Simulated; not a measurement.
# Convergence of a linear-scaling basis for random diamond-structure alloy of Si and Ge (64 atoms), part 3 of 3

Aim: test how closely localised support functions follow the reference on random diamond-structure alloy of Si and Ge (64 atoms), and at what cost. A setting counts as converged where the r.m.s. difference of forces stays under 1 % of the r.m.s. force.

Kohn-Sham DFT, PBE, PAW (set soft_2), plane waves.

The cell: 33 Si and 31 Ge. The host structure and its lattice constant were typed by rule, without a check against the phase diagram. The Brillouin zone is sampled at Γ only, in a cell whose shortest periodic width is 11 Å.

So far. Step 12 (Support functions medium, radius 6.21 Å): Forces differ from the reference by 0.053 meV/Å r.m.s., 0.092 % of their size, well within a tolerance of 1 %; the energy by -0.083 meV/atom. It took 21 times the reference's time (shared host, so rough). The two runs also began from different starting densities, which bears on cycles and time.

## Step 13: Other settings

Changed here: hamiltonian.pseudopotentials.accuracy = "standard" and hamiltonian.pseudopotentials.kind = "nc".

This step: Kohn-Sham DFT, PBE, norm-conserving pseudopotentials, plane waves.

Contents of input.yaml:

```yaml
crystal:
  lattice:
    - [11.082, 0.0, 0.0]
    - [0.0, 11.082, 0.0]
    - [0.0, 0.0, 11.082]
  atoms:
    [... the 64 atom lines of step 2 ...]
kpoints:
  mp_grid: { grid: [1, 1, 1] }
hamiltonian:
  xc: pbe
  pseudopotentials: { kind: nc, accuracy: standard }
scf:
  occupations: { method: gaussian, width: 0.025 }
output:
  forces: true
  stress: true
  populations: true
  dos:
    method: { smearing: { sigma: 0.15 } }
    de: 0.1
    projected: { site_lists: { Ge: [Ge], Si: [Si] } }
  eigenvalues: true
```

Launch:

```console
> dft run input.yaml --threads 4 --pin off --max-ram 8192MiB --backend cpu --events-out ev --progress --plain --runs-dir out
```

Numbers of over 12 decimals in the logs are rounded to 6 here.

The program printed:

```text
[...]
Crystal: 64 atoms, lattice volume = 1360.988 Å³
Basis set: ecut = 1061.244064 eV, 106959 PW (Γ), exchange–correlation on 240×240×240 points (8 copies of the dense FFT grid, shifted against one another)
Bands: 347, of which v1, the nominal top of the filled ones, is band 283 counted from 1 (282 counted from 0)
Symmetry: 1 space group operations
[...]
k-points: 1
[...]
SCF iter   1: F=—  HF=-79143.007436 eV  |F-HF|=—  |Δ(HF+E_count)|=         —  Δρ=4.31e-2  dr2=2.64e1  ethr=3.10e-3  ⟨swp⟩=7.0  Hψ=1387  notcnv=0  defer=25
[...]
SCF iter   8: F=—  HF=-79137.676822 eV  |F-HF|=—  |Δ(HF+E_count)|=   1.14e-5  Δρ=4.46e-6  dr2=4.37e-7  ethr=1.09e-9  ⟨swp⟩=2.0  Hψ=574  notcnv=0  defer=55
SCF iter   9: F=-79137.676822 eV  HF=-79137.676822 eV  |F-HF|=4.35e-8  |Δ(HF+E_count)|=   5.56e-7  Δρ=1.12e-6  dr2=2.58e-8  ethr=1.77e-11  ⟨swp⟩=18.0  Hψ=1757  notcnv=0
SCF 1 converged in 9 iterations: F = -79137.676822 eV  dr2 = 2.58e-8
SCF converged after 9 iterations
Free energy (F): -79137.676822 eV
[...]
Internal energy: -79137.676822 eV  (E = F + TS)
E sigma→0 (E₀):  -79137.676822 eV
Fermi energy:    8.224912 eV
[...]
Σ components = -79137.676822   (vs F -79137.676822, Δ=0.00e0)
--- Forces (eV/Å), atoms counted from 1 ---
  atom   1  Si    -0.01824419    -0.02254354    -0.00738746
  atom   2  Si    -0.05014899     0.06796479     0.06139454
  atom   3  Si     0.01266396    -0.03129430    -0.03051325
  atom   4  Ge     0.02086743    -0.17675275    -0.01606670
[...]
atom  64  Ge    -0.05655320     0.05851147     0.09051746
  max |Σ_I F_I| component: 7.22e-5 eV/Å
--- Stress (GPa, compression-positive) ---
        2.913000      -0.003049       0.010427
       -0.003049       2.965004       0.003686
        0.010427       0.003686       2.975234
  P = ⅓ Tr σ = 2.9511 GPa (29.511 kbar)
--- Band table (eV) ---
[...]
--- Löwdin populations: 64 sites ---
  site symbol       q [e]
     0     Si      3.9700
     1     Si      3.9695
     2     Si      3.9088
[...]
63     Ge     13.9935
  spilling = 0.003261 (of n_electrons = 566.000000)
```

Run time: 92 s. Hardware: 4 threads of Arm Neoverse N1, shared host; peak memory 4.8 GiB.

Forces differ from the reference by 3.6 meV/Å r.m.s., 6.4 % of their size; the pressure by +0.052 GPa. It took 92 s and 9 cycles; the reference's time can't be set against it, since the two runs asked for unlike analyses.

## Step 14: Cost against change

Each row is set against the plane-wave reference (Kohn-Sham DFT, PBE, PAW (set soft_2), plane waves; r.m.s. force component 0.0569 eV/Å). Energies are set beside the reference only for runs with its functional, potentials and electron count. Times are for 4 threads of Arm Neoverse N1, shared host. The reference's time includes the DOS, ELF, the stress and grids, which some other runs skip.

```
                                                                                            run  Δ force, r.m.s. (meV/Å)  share of r.m.s. force (%)  Δ energy (meV/atom)  Δ pressure (GPa)  Δ gap (eV)  cycles  time  host memory (GiB)
                                                                                      reference                        -                          -                    -                 -           -       8  35 s                1.7
                                                                 plane waves at 750 eV (750 eV)                     0.07                      0.123               -0.678                 -           0       8  45 s                3.3
hamiltonian.pseudopotentials.accuracy = "standard" and hamiltonian.pseudopotentials.kind = "nc"                     3.65                       6.41                    -            0.0521     -5.0e-4       9  92 s                4.8
```

## Step 15: Cost against change

Differences are against the run with plane waves at 750 eV (Kohn-Sham DFT, PBE, PAW (set soft_2), plane waves), whose r.m.s. force component is 0.0570 eV/Å. Energies are set beside the reference only for runs with its functional, potentials and electron count. Times are for 4 threads of Arm Neoverse N1, shared host.

| run | Δ force, r.m.s. (meV/Å) | share of r.m.s. force (%) | Δ energy (meV/atom) | Δ gap (eV) | cycles | time | host memory (GiB) |
| --- | --- | --- | --- | --- | --- | --- | --- |
| reference | - | - | - | - | 8 | 45 s | 3.3 |
| support functions medium | 0.107 | 0.187 | -0.0825 | 0 | 13 | 3.2 min | 3.3 |
| support functions low | 0.12 | 0.210 | -0.0824 | 0 | 11 | 2.8 min | 3.3 |
| support functions high | 0.015 | 0.027 | -0.0808 | 1.0e-4 | 16 | 8.7 min | 5.1 |
| support functions medium, radius 4.02 Å | 0.145 | 0.254 | -0.0825 | -1.0e-4 | 13 | 3 min | 3.1 |
| support functions medium, radius 4.35 Å | 0.084 | 0.148 | -0.0825 | 0 | 13 | 3.5 min | 3.5 |
| support functions medium, radius 4.64 Å | 0.059 | 0.104 | -0.0825 | 1.0e-4 | 12 | 4.2 min | 4.0 |
| support functions medium, radius 4.97 Å | 0.053 | 0.093 | -0.0825 | 0 | 13 | 5.3 min | 4.5 |
| support functions medium, radius 5.59 Å | 0.053 | 0.0924 | -0.0825 | 0 | 13 | 9.7 min | 5.7 |
| support functions medium, radius 6.21 Å | 0.053 | 0.0922 | -0.0825 | 0 | 13 | 15 min | 7.0 |

## Step 16: The first run in detail

The first run, on the default basis, asked for the full analyses, so its electronic structure is set out here.

Length of the force by element:

| element | coordination | atoms | mean length of the force (eV/Å) | spread | least | most |
| --- | --- | --- | --- | --- | --- | --- |
| Ge | all | 31 | 0.120 | 0.0324 | 0.0242 | 0.171 |
| Si | all | 33 | 0.0621 | 0.0237 | 0.0079 | 0.105 |

Löwdin charges by element (they lack the spilled electrons, 0.028 e an atom on average):

```csv
element,coordination,atoms,mean charge (e),spread,least,most
Ge,all,31,-0.0172,0.0188,-0.0611,0.024
Si,all,33,0.0713,0.0176,0.0312,0.101
```

Charge against the make-up of the first shell:

```csv
Ge neighbours of Ge,atoms,mean charge (e)
0,1,-0.061
1,8,-0.037
2,13,-0.018
3,8,0.004
4,1,0.024
```

States in the cell by windows of 1 eV, zero at the Fermi level; the larger projections on atomic orbitals stand beside the total:

| from (eV) | to (eV) | total | Si p | Ge p | Si s | Ge s |
| --- | --- | --- | --- | --- | --- | --- |
| -18 | -13 | 0.0 | 0.0 | 0.0 | 0.0 | 0.0 |
| -13 | -12 | 2.0 | 0.0 | 0.0 | 0.9 | 1.1 |
| -12 | -11 | 12.1 | 1.6 | 1.6 | 3.4 | 5.5 |
| -11 | -10 | 31.9 | 4.4 | 4.2 | 11.0 | 12.1 |
| -10 | -9 | 0.0 | 0.0 | 0.0 | 0.0 | 0.0 |
| -9 | -8 | 36.0 | 7.0 | 6.2 | 11.5 | 11.1 |
| -8 | -7 | 8.0 | 2.8 | 2.7 | 1.5 | 1.0 |
| -7 | -6 | 19.1 | 5.5 | 4.2 | 4.4 | 4.8 |
| -6 | -5 | 4.9 | 1.2 | 1.4 | 1.9 | 0.4 |
| -5 | -4 | 46.8 | 22.8 | 17.1 | 3.6 | 3.0 |
| -4 | -3 | 25.1 | 11.0 | 13.0 | 0.6 | 0.3 |
| -3 | -2 | 23.7 | 12.9 | 10.6 | 0.0 | 0.0 |
| -2 | -1 | 40.4 | 18.9 | 21.1 | 0.0 | 0.0 |
| -1 | 0 | 6.0 | 2.4 | 3.3 | 0.0 | 0.0 |
| 0 | 1 | 30.8 | 9.6 | 7.1 | 5.5 | 5.9 |
| 1 | 2 | 14.6 | 5.0 | 3.1 | 2.5 | 2.5 |
| 2 | 3 | 30.5 | 9.0 | 9.6 | 3.4 | 2.8 |
| 3 | 4 | 18.9 | 7.3 | 6.7 | 0.2 | 0.2 |

Between -25 and -18 eV lie 310 more states.

The levels nearest the highest filled one (over half full), pooled over k-points and spins:

```
level less the highest filled one (eV)  occupation
                                 -1.24           2
                                 -1.20           2
                                 -1.15           2
                               -0.0222           2
                               -0.0072           2
                                     0           2
                                 0.424           0
                                 0.558           0
                                 0.572           0
                                 0.660           0
                                 0.689           0
                                 0.786           0
```

Valence density in the ac plane at fractional y = 0.001, with atoms of Si and Ge within 0.2 Å of it. It is the smooth field of the valence electrons, not physical close to the nuclei.

Ten steps, logarithmic in the rise over the least value, from '0' (0 e/Å³) to '9' (35 e/Å³), each cell a mean:
```
0111000000001110111000000000111
1111000000001111111000000000111
0000000000000000000000000000000
0000011111100000000001111110000
0000012442100000000011111110000
0000025995100000000011000110000
0000014884100000000011101110000
0000012221100000000011111110000
0000001111000000000000000000000
1110000000000111111000000000111
5311000000001111111000000000124
9721000000001110011000000000138
8521000000001110111000000000136
3211000000001111111000000000112
1100000000000011100000000000001
0000011111100000000001111100000
0000011111100000000011111110000
0000011001100000000011100110000
0000011011100000000011101110000
0000011111100000000011111110000
0000000000000000000000110000000
1110000000000111111000000000111
1111000000001111111000000000111
0111000000001110011000000000110
```
Columns run along a (11.1 Å), rows up along c (11.1 Å). Atoms in or near the plane, at fractional coordinates: Si at (0.00, 0.00), Si at (0.25, 0.25), Ge at (0.00, 0.50), Ge at (0.25, 0.75), Si at (0.50, 0.00), Si at (0.75, 0.25), Si at (0.50, 0.50), Si at (0.75, 0.75).

ELF in the ac plane at fractional y = 0.001, with atoms of Si and Ge within 0.2 Å of it. It is the smooth field of the valence electrons, not physical close to the nuclei.

Ten even steps from '0' (0.01) to '9' (0.80), each cell a mean:
```
3588410000147863468630000026874
7998521001257997799732111247998
6776554434456776777655545556777
2234676556764322234589878986432
0014664224663100002599646996210
0013542002453000001587343685200
0013652002563100002588535885200
0124775445764210013589878985311
3445676556665543445567666765444
5677533222357887888643222345775
2356520000258985699631000135653
0145410000147744368620000025530
0246410000158853478620000025541
4567521111258997799732101135764
5666555445557877787655444555665
2234689888875432234589878875332
0014798558974100012589757985210
0003685435863000001587343785100
0013786346873100002588534785200
0124799779974210113589878986311
4555677667765443445567767775554
7897543223356887888643222346898
5798520000247985699731000137996
4477410000137744368620000026863
```
Columns run along a (11.1 Å), rows up along c (11.1 Å). Atoms in or near the plane, at fractional coordinates: Si at (0.00, 0.00), Si at (0.25, 0.25), Ge at (0.00, 0.50), Ge at (0.25, 0.75), Si at (0.50, 0.00), Si at (0.75, 0.25), Si at (0.50, 0.50), Si at (0.75, 0.75).

Mean Löwdin charges: Ge -0.02, Si +0.07 e (they miss 0.32 % of the electrons, so they add up to more than the cell's charge). Charges this small depend on the projection, at times even in sign. The charge on Ge changes by +0.021 e for each Ge neighbour that takes the place of another kind, on average. The largest share in the top eV of filled states is Ge p (58 % of the projected weight), and in the lowest eV of empty states Si p (34 % of the projected weight).

## Step 17: Local order

These statistics describe the geometry on which the runs were made.

Density 3.88 g/cm³, 21.27 Å³ an atom.

Pair distribution functions g(r), in bins of 0.1 Å:

| r (Å) | total | Si-Si | Si-Ge | Ge-Ge |
| --- | --- | --- | --- | --- |
| 2.25 | 0.00 | 0.00 | 0.00 | 0.00 |
| 2.35 | 6.09 | 12.30 | 5.63 | 0.00 |
| 2.45 | 5.67 | 0.00 | 5.76 | 11.90 |
| 2.55 | 0.00 | 0.00 | 0.00 | 0.00 |
| 2.65 | 0.00 | 0.00 | 0.00 | 0.00 |
| 2.75 | 0.00 | 0.00 | 0.00 | 0.00 |
| 2.85 | 0.00 | 0.00 | 0.00 | 0.00 |
| 2.95 | 0.00 | 0.00 | 0.00 | 0.00 |
| 3.05 | 0.00 | 0.00 | 0.00 | 0.00 |
| 3.15 | 0.00 | 0.00 | 0.00 | 0.00 |
| 3.25 | 0.00 | 0.00 | 0.00 | 0.00 |
| 3.35 | 0.00 | 0.00 | 0.00 | 0.00 |
| 3.45 | 0.00 | 0.00 | 0.00 | 0.00 |
| 3.55 | 0.00 | 0.00 | 0.00 | 0.00 |
| 3.65 | 0.00 | 0.00 | 0.00 | 0.00 |
| 3.75 | 0.00 | 0.00 | 0.00 | 0.00 |
| 3.85 | 4.72 | 5.31 | 4.94 | 3.60 |
| 3.95 | 8.51 | 6.91 | 9.42 | 8.39 |
| 4.05 | 0.00 | 0.00 | 0.00 | 0.00 |
| 4.15 | 0.00 | 0.00 | 0.00 | 0.00 |
| 4.25 | 0.00 | 0.00 | 0.00 | 0.00 |
| 4.35 | 0.00 | 0.00 | 0.00 | 0.00 |
| 4.45 | 0.00 | 0.00 | 0.00 | 0.00 |
| 4.55 | 5.48 | 5.44 | 5.38 | 5.73 |
| 4.65 | 4.14 | 4.36 | 4.05 | 4.10 |
| 4.75 | 0.00 | 0.00 | 0.00 | 0.00 |
| 4.85 | 0.00 | 0.00 | 0.00 | 0.00 |
| 4.95 | 0.00 | 0.00 | 0.00 | 0.00 |
| 5.05 | 0.00 | 0.00 | 0.00 | 0.00 |
| 5.15 | 0.00 | 0.00 | 0.00 | 0.00 |
| 5.25 | 0.00 | 0.00 | 0.00 | 0.00 |
| 5.35 | 0.00 | 0.00 | 0.00 | 0.00 |
| 5.45 | 0.39 | 0.53 | 0.42 | 0.15 |
| 5.55 | 2.82 | 2.58 | 2.82 | 3.08 |
| 5.65 | 0.10 | 0.13 | 0.13 | 0.00 |
| 5.75 | 0.00 | 0.00 | 0.00 | 0.00 |
| 5.85 | 0.00 | 0.00 | 0.00 | 0.00 |
| 5.95 | 0.76 | 0.50 | 0.80 | 0.95 |
| 6.05 | 4.62 | 4.84 | 4.64 | 4.32 |
| 6.15 | 0.20 | 0.16 | 0.20 | 0.24 |
| 6.25 | 0.00 | 0.00 | 0.00 | 0.00 |
| 6.35 | 0.00 | 0.00 | 0.00 | 0.00 |
| 6.45 | 0.00 | 0.00 | 0.00 | 0.00 |
| 6.55 | 0.00 | 0.00 | 0.00 | 0.00 |

Bonds by pair of elements; cutoffs follow the first minimum of g(r), held within bounds set by covalent radii, and pairs that aren't listed don't count as bonded:

```csv
pair A-B,cutoff (Å),bonds,mean length (Å),spread (Å),shortest (Å),B about A,A about B
Si-Si,2.77,35,2.37,0.006,2.35,2.12,2.12
Si-Ge,2.83,62,2.40,0.007,2.39,1.88,2
Ge-Ge,2.83,31,2.43,0.006,2.42,2,2
```

How many atoms have how many bonded neighbours:

```
element  mean   4
     Ge     4  31
     Si     4  33
```

Rings of the network by King's shortest-path rule, up to 12 atoms, one path for each pair of neighbours; H, halogens, alkali and alkaline-earth atoms are left out, and the last column divides by all other atoms, bonded or not:

```csv
ring size (atoms),rings,per network atom
6,128,2
```

For some of the pairs, g(r) has its first main peak near 2.38 Å (Si-Si), 2.40 Å (Si-Ge) and 2.43 Å (Ge-Ge). With the cutoffs above, all Ge atoms have 4 and all Si atoms have 4 bonded neighbours. All rings counted have 6 atoms.

Local excerpt of 17 atoms (numbers count through the whole input) about Ge4, which bears the longest force; x, y, z are measured from there.

```csv
atom,x,y,z,distance (Å),bonds,Löwdin charge (e),Fx,Fy,Fz (eV/Å)
Ge4,0.00,0.00,0.00,0.00,4,-0.01,0.021,-0.168,-0.016
Si3,-1.37,-1.36,-1.41,2.39,4,0.09,0.010,-0.026,-0.027
Si15,1.39,-1.38,1.39,2.40,4,0.07,-0.021,-0.039,0.050
Ge21,1.40,1.43,-1.39,2.44,4,0.01,0.053,-0.063,-0.061
Ge25,-1.40,1.42,1.40,2.44,4,0.01,-0.058,-0.081,0.064
Si10,0.01,-2.70,2.77,3.87,4,0.09,0.061,0.004,-0.078
Ge38,-2.78,-2.70,-0.02,3.88,4,-0.04,-0.033,0.062,-0.086
Si6,2.75,-2.74,0.02,3.88,4,0.05,-0.077,-0.023,0.052
Si2,0.00,-2.72,-2.77,3.88,4,0.03,-0.050,0.069,0.062
Ge16,2.74,0.05,2.77,3.90,4,-0.02,-0.144,-0.014,-0.014
Si8,2.76,0.03,-2.78,3.92,4,0.10,-0.069,-0.001,0.002
Ge40,-2.78,0.03,-2.76,3.92,4,-0.04,-0.048,-0.088,0.044
Si48,-2.81,0.05,2.79,3.96,4,0.07,-0.074,0.050,-0.019
Ge26,0.03,2.84,2.78,3.97,4,-0.01,0.111,0.002,0.027
Ge54,-2.80,2.82,-0.02,3.97,4,0.00,-0.097,-0.063,-0.062
Ge22,2.78,2.85,0.02,3.98,4,0.00,-0.047,0.070,0.063
Ge18,0.01,2.85,-2.79,3.99,4,0.00,0.088,0.070,-0.096
```

The column of bonds counts only the pairs Si-Si within 2.77 Å, Si-Ge within 2.83 Å, Ge-Ge within 2.83 Å; other neighbours, such as metal atoms beside each other in a compound, aren't counted, and periodic images can show an atom twice.

## Step 18: Results

```json
{"free energy per atom": "-2408.0795 eV/atom", "density": "3.878 g/cm³", "pressure": "2.899 GPa", "r.m.s. force component": "0.05693 eV/Å", "gap (highest filled to lowest empty level)": "0.4241 eV", "wall time of the 12 DFT runs": "59 min"}
```

In words: Against plane waves at 750 eV, the forces differ by 0.11 meV/Å (0.19 %) with support functions medium, and by 0.015 meV/Å in the closest run (support functions high). At 64 atoms the fastest of the runs at a preset level, support functions low, takes 3.8 times the time of plane waves, in 11 SCF cycles against 8. Differences between support functions and plane waves include what basis error the plane-wave run still has. As the radius goes from 4.02 to 6.21 Å, the force difference goes from 0.14 to 0.053 meV/Å, and the time from 3 min to 15 min.

The highest filled and lowest empty levels differ by 0.424 eV at Γ alone; the mesh holds the band edges only if they fold onto it, so the gap at this level can be narrower or closed, while semilocal functionals tend to narrow gaps against experiment. With the cutoffs above, all Ge atoms have 4 and all Si atoms have 4 bonded neighbours.

What to keep in mind: The pressure of 2.9 GPa shows the cell to be compressed for this functional.

[Logs are printed without paths, hosts, clocks, repeated set-up lines and the standing remarks that a program may print on its own settings, such as how far it seeks lower states.]

[Hosts, paths, dates, database ids (printed as entryN), source tags and the programs' standing remarks are cut or masked in the printed files.]
